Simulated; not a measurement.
**Stack of 1T-CdCl2 under Al2STe, shifted by two thirds of the diagonal in a perpendicular field**

What dipole does a perpendicular field induce in the stack of 1T-CdCl2 under Al2STe, shifted by two thirds of the diagonal, and does the gap follow? A positive field points along +c.

Method: plane-wave DFT, PBEsol-D3(BJ), built-in PAW.

### 1. The starting structure

The cell holds 7 atoms: 2 Cl, 1 Cd, 1 Te, 2 Al and 1 S. Its edges and angles: a = 3.870 Å, b = 3.870 Å, c = 49.810 Å, α = 90.0°, β = 90.0°, γ = 120.0°. Regions: layer 1: 1T-CdCl2, 3 atoms (2 Cl and 1 Cd); layer 2: Al2STe, 4 atoms (1 Te, 2 Al and 1 S). Vacuum lies along c.

### 2. Relaxation

The starting cell is a guess, so the in-plane lattice and the atoms are relaxed first, with the slab cut off from its images along the normal.

Input file input.yaml:

```yaml
crystal:
  lattice:
    - [3.8699, 0.0, 0.0]
    - [-1.93495, 3.3514317101, 0.0]
    - [0.0, 0.0, 49.8100997075]
  atoms:
    - { symbol: Cl, position: [0.6666666667, 0.3333333333, 0.4055402442] }
    - { symbol: Cd, position: [0.0, 0.0, 0.4234969878] }
    - { symbol: Cl, position: [0.3333333333, 0.6666666667, 0.4414537315] }
    - { symbol: Te, position: [0.0, 0.0, 0.5056977306] }
    - { symbol: Al, position: [0.6666666667, 0.3333333333, 0.5339138073] }
    - { symbol: Al, position: [0.6666666667, 0.3333333333, 0.5824983316] }
    - { symbol: S, position: [0.0, 0.0, 0.5944597558] }
  periodic: [true, true, false]
kpoints:
  mp_grid: { grid: [12, 12, 1] }
hamiltonian:
  xc: pbesol
  dispersion: d3bj
scf:
  occupations: { method: fermi_dirac, width: 0.05 }
  convergence: { dr2_threshold: 1.0e-09 }
relax:
  f_tol: 0.004
  max_steps: 90
  cell: {}
output:
  write_potential: true
  write_density: true
  volumetric_format: npy
```

Started as:

```sh
$ dft run input.yaml --threads 4 --pin off --max-ram 6144MiB --backend cpu --events-out ev --progress --plain --runs-dir out
```

Then come: single point, field 0; atoms held, field 0.05 V/Å; atoms held, field -0.05 V/Å; atoms held, field 0.1 V/Å; single point, field 0.2 V/Å; atoms held, field 0.3 V/Å; response, atoms held; A changed input; varying the input. Settings of the main run: cutoff 420 eV, 12×12×1 k-mesh, smearing width 0.05 eV, 2 layers, stack of 1T-CdCl2 under Al2STe, shifted by two thirds of the diagonal.

What does the calculation give for the step between the vacuum levels?

The induced dipole equals that of a perfect conductor 10.93 Å thick, while the outer atoms lie 10.89 Å apart; an out-of-plane ε follows only once a thickness t is chosen, by 1 − 1/ε = 10.93 Å / t. The two faces differ: the vacuum level above lies 0.19 eV higher than the one below. The gap goes from 0.86 eV to 0.63 eV at 0.3 V/Å.

| Quantity | Value |
| --- | --- |
| gap without field | 0.859 eV |
| ionisation energy, upper face | 4.91 eV |
| electron affinity, upper face | 4.05 eV |
| step between the vacuum levels | 0.190 eV |
| equivalent conductor thickness, atoms held | 10.9 Å |

Semilocal functionals give gaps that are too small, and excitons are not included. Spin-orbit coupling is left out, which matters for the bands of elements this heavy. With this functional, D3(BJ) tends to leave the relaxed cell short of measured lattice constants, by some per cent.

Measured cost of this study's runs, whether or not they are used above (PBEsol-D3(BJ), Al2CdTeSCl2, 7 atoms, k-mesh 12×12×1, cutoff 420 eV), all on 4 threads of Arm Neoverse V1, shared host:

| run | runs | wall time |
| --- | --- | --- |
| cell relaxation | 1 | 2.4 min |
| SCF, bands and DOS | 2 | 32 to 33 s each |
| SCF and bands | 4 | 17 to 18 s each |
| SCF and bands (altered settings) | 1 | 29 s |

[Logs are printed without paths, hosts, clocks, repeated set-up lines and the standing remarks that a program may print on its own settings, such as how far it seeks lower states.]

[Hosts, paths, dates, database ids (printed as entryN), source tags and the programs' standing remarks are cut or masked in the printed files.]

[Maps of the electrostatic potential energy from the program leave out the sawtooth potential of an applied field or a dipole correction, so their vacuum need not be flat; planar profiles and work functions include it.]
